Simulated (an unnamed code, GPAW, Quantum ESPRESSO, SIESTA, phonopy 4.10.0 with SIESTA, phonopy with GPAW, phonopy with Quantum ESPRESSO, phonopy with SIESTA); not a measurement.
# KNbS3 (Pm-3m): modes at Γ in several programs, part 3 of 3

Aim: the zone-centre modes of KNbS3 (Pm-3m) from the forces on displaced atoms, in more than one program.

Quantum ESPRESSO 7.5; DFT LDA, plane waves, GBRV ultrasoft pseudopotentials (first level; the others are named where they enter).

So far, highest optical zone-centre mode (no LO-TO term) (cm⁻¹): step 5 (from forces to phonons, Quantum ESPRESSO LDA (own cell)) 353; step 8 (from forces to phonons, GPAW LDA (own cell)) 349; step 12 (from forces to phonons, SIESTA LDA SZP (own cell)) 381.

The structure was built from a prototype and need not be the compound's stable phase.

### 13. Side by side: Quantum ESPRESSO LDA GBRV ultrasoft 40 (own cell) and SIESTA LDA SZP (own cell)

Worked out from the results:

```
root-mean-square difference : 16.02 cm⁻¹
largest difference          : 28.09 cm⁻¹
```

Optical modes, paired by symmetry label. Frequencies side by side, by row:

```
q (reciprocal lattice)  mode  Quantum ESPRESSO LDA GBRV ultrasoft 40 (own cell) (cm⁻¹)  SIESTA LDA SZP (own cell) (cm⁻¹)
                 0 0 0     4                                                     79.82                             75.55
                 0 0 0     5                                                     79.82                             75.55
                 0 0 0     6                                                     79.82                             75.55
                 0 0 0     7                                                       117                             131.8
                 0 0 0     8                                                       117                             131.8
                 0 0 0     9                                                       117                             131.8
                 0 0 0    10                                                     123.4                             122.3
                 0 0 0    11                                                     123.4                             122.3
                 0 0 0    12                                                     123.4                             122.3
                 0 0 0    13                                                     353.4                             381.4
                 0 0 0    14                                                     353.4                             381.4
                 0 0 0    15                                                     353.4                             381.4
```

The largest difference on the solved modes is 28.1 cm⁻¹, 7.9 % of the first level's highest frequency, on a mode that goes from 353 to 381 cm⁻¹.

### 14. Displaced cells, GPAW LDA szp(dzp)

Atomic orbitals (szp(dzp)) on a grid make a smaller and less complete basis than plane waves.

This step: DFT LDA, scalar-relativistic, numerical atomic orbitals (szp(dzp)), GPAW PAW setups (GPAW 26.7.0).

Contents of forces.py:

```python
import os
import numpy as np
from ase.io import read, write
from gpaw import GPAW, FermiDirac
from glob import glob
from ase.parallel import parprint, world

def calculator(label):
    return GPAW(mode='lcao', basis='szp(dzp)', h=0.14, xc='LDA', kpts={'size': (8, 8, 8), 'gamma': True},
                occupations=FermiDirac(0.1), convergence={'density': 1e-7}, maxiter=200, txt=label + '.txt')

forces = []
for name in sorted(glob('POSCAR-*')):
    atoms = read(name, format='vasp')
    atoms.calc = calculator(name.replace('POSCAR', 'disp'))
    forces.append(atoms.get_forces())
    parprint(name, 'energy', round(atoms.get_potential_energy(), 6), 'eV  largest force', round(float(abs(forces[-1]).max()), 5), 'eV/A', flush=True)
if world.rank == 0:
    np.save('forces.npy', np.array(forces))
```

Contents of POSCAR:

```
K  Nb S 
 1.0000000000000000
     4.7751859999999979    0.0000000000000000    0.0000000000000000
     0.0000000000000000    4.7751859999999979    0.0000000000000000
     0.0000000000000000    0.0000000000000000    4.7751859999999979
 K   Nb  S  
   1   1   3
Direct
  0.0000000000000000  0.0000000000000000  0.0000000000000000
  0.5000000000000000  0.5000000000000000  0.5000000000000000
  0.5000000000000000  0.5000000000000000  0.0000000000000000
  0.5000000000000000  0.0000000000000000  0.5000000000000000
  0.0000000000000000  0.5000000000000000  0.5000000000000000
```

Contents of displace.py:

```python
import phonopy
from phonopy.interface.calculator import read_crystal_structure, write_supercells_with_displacements

cell, info = read_crystal_structure('POSCAR', interface_mode='vasp')
ph = phonopy.Phonopy(cell, supercell_matrix=[1, 1, 1], primitive_matrix='P')
ph.generate_displacements(distance=0.02)
write_supercells_with_displacements('vasp', ph.supercell, ph.supercells_with_displacements)
ph.save('phonopy_disp.yaml')
print(len(ph.supercells_with_displacements), 'displaced supercells of', len(ph.supercell), 'atoms')
```

On the command line:

```
$ python displace.py
$ mpirun -n 4 gpaw python forces.py
```

The program printed:

```text
POSCAR-001 energy -29.654581 eV  largest force 0.03589 eV/A
POSCAR-002 energy -29.654121 eV  largest force 0.14482 eV/A
```

The run was cut off at its time limit.

The time allotted to this level ran out, so this level gives no phonons.

### 15. The ladder

Results are set side by side.

Optical modes at the zone centre, no LO-TO term. Levels:

```
                                            level  volume (Å³/atom)  highest (cm⁻¹)  median (cm⁻¹)  lowest optical (cm⁻¹)  imaginary modes
Quantum ESPRESSO LDA GBRV ultrasoft 40 (own cell)             21.78           353.4          120.2                   79.8                0
                          GPAW LDA 500 (own cell)             21.69           349.4            120                   78.6                0
                        SIESTA LDA SZP (own cell)             22.27           381.4          127.1                   75.5                0
```

The highest mode spans 349.4 to 381.4 cm⁻¹ over the rows.

### 16. Summary of results

```
space group after relaxation                                                       : Pm-3m
highest and lowest optical mode, Quantum ESPRESSO LDA GBRV ultrasoft 40 (own cell) : 353 and 80 cm⁻¹
highest and lowest optical mode, GPAW LDA 500 (own cell)                           : 349 and 79 cm⁻¹
highest and lowest optical mode, SIESTA LDA SZP (own cell)                         : 381 and 76 cm⁻¹
highest optical zone-centre mode (no LO-TO term) (first level)                     : 353.4 cm⁻¹
```

With Quantum ESPRESSO LDA the optical modes of KNbS3 at the zone centre run from 80 to 353 cm⁻¹, so it is stable at Γ. Each in its own relaxed cell, GPAW LDA 500 misses Quantum ESPRESSO LDA GBRV ultrasoft 40 by 0.64 %, and SIESTA LDA SZP, the farthest, misses it by 4.5 % of its highest frequency (root mean square). GPAW LDA 500 (own cell) and SIESTA LDA SZP (own cell) stand 5.1 % apart by the same measure. No phonons were obtained from GPAW LDA szp(dzp). No row of the table has an imaginary mode at the zone centre; other wavevectors were not solved. These are harmonic frequencies at zero temperature: anharmonic shifts and linewidths and thermal expansion are left out. In a metal the frequencies hang on the k mesh and the smearing, most of all near Kohn anomalies. The unnamed code's run uses PAW files made for PBE under another functional. The structure is a hypothetical one, built on a prototype. The electrons are smeared by 0.1 eV in the forces, which acts like an electron temperature; in a metal or semimetal, modes can move by several per cent with it and with the k mesh.

[Host names and launcher messages were left out of these logs when they were recorded.]

[Logs are printed without paths, hosts, clocks, repeated set-up lines and the standing remarks that a program may print on its own settings, such as how far it seeks lower states.]

[Hosts, paths, dates, database ids (printed as entryN), source tags and the programs' standing remarks are cut or masked in the printed files.]
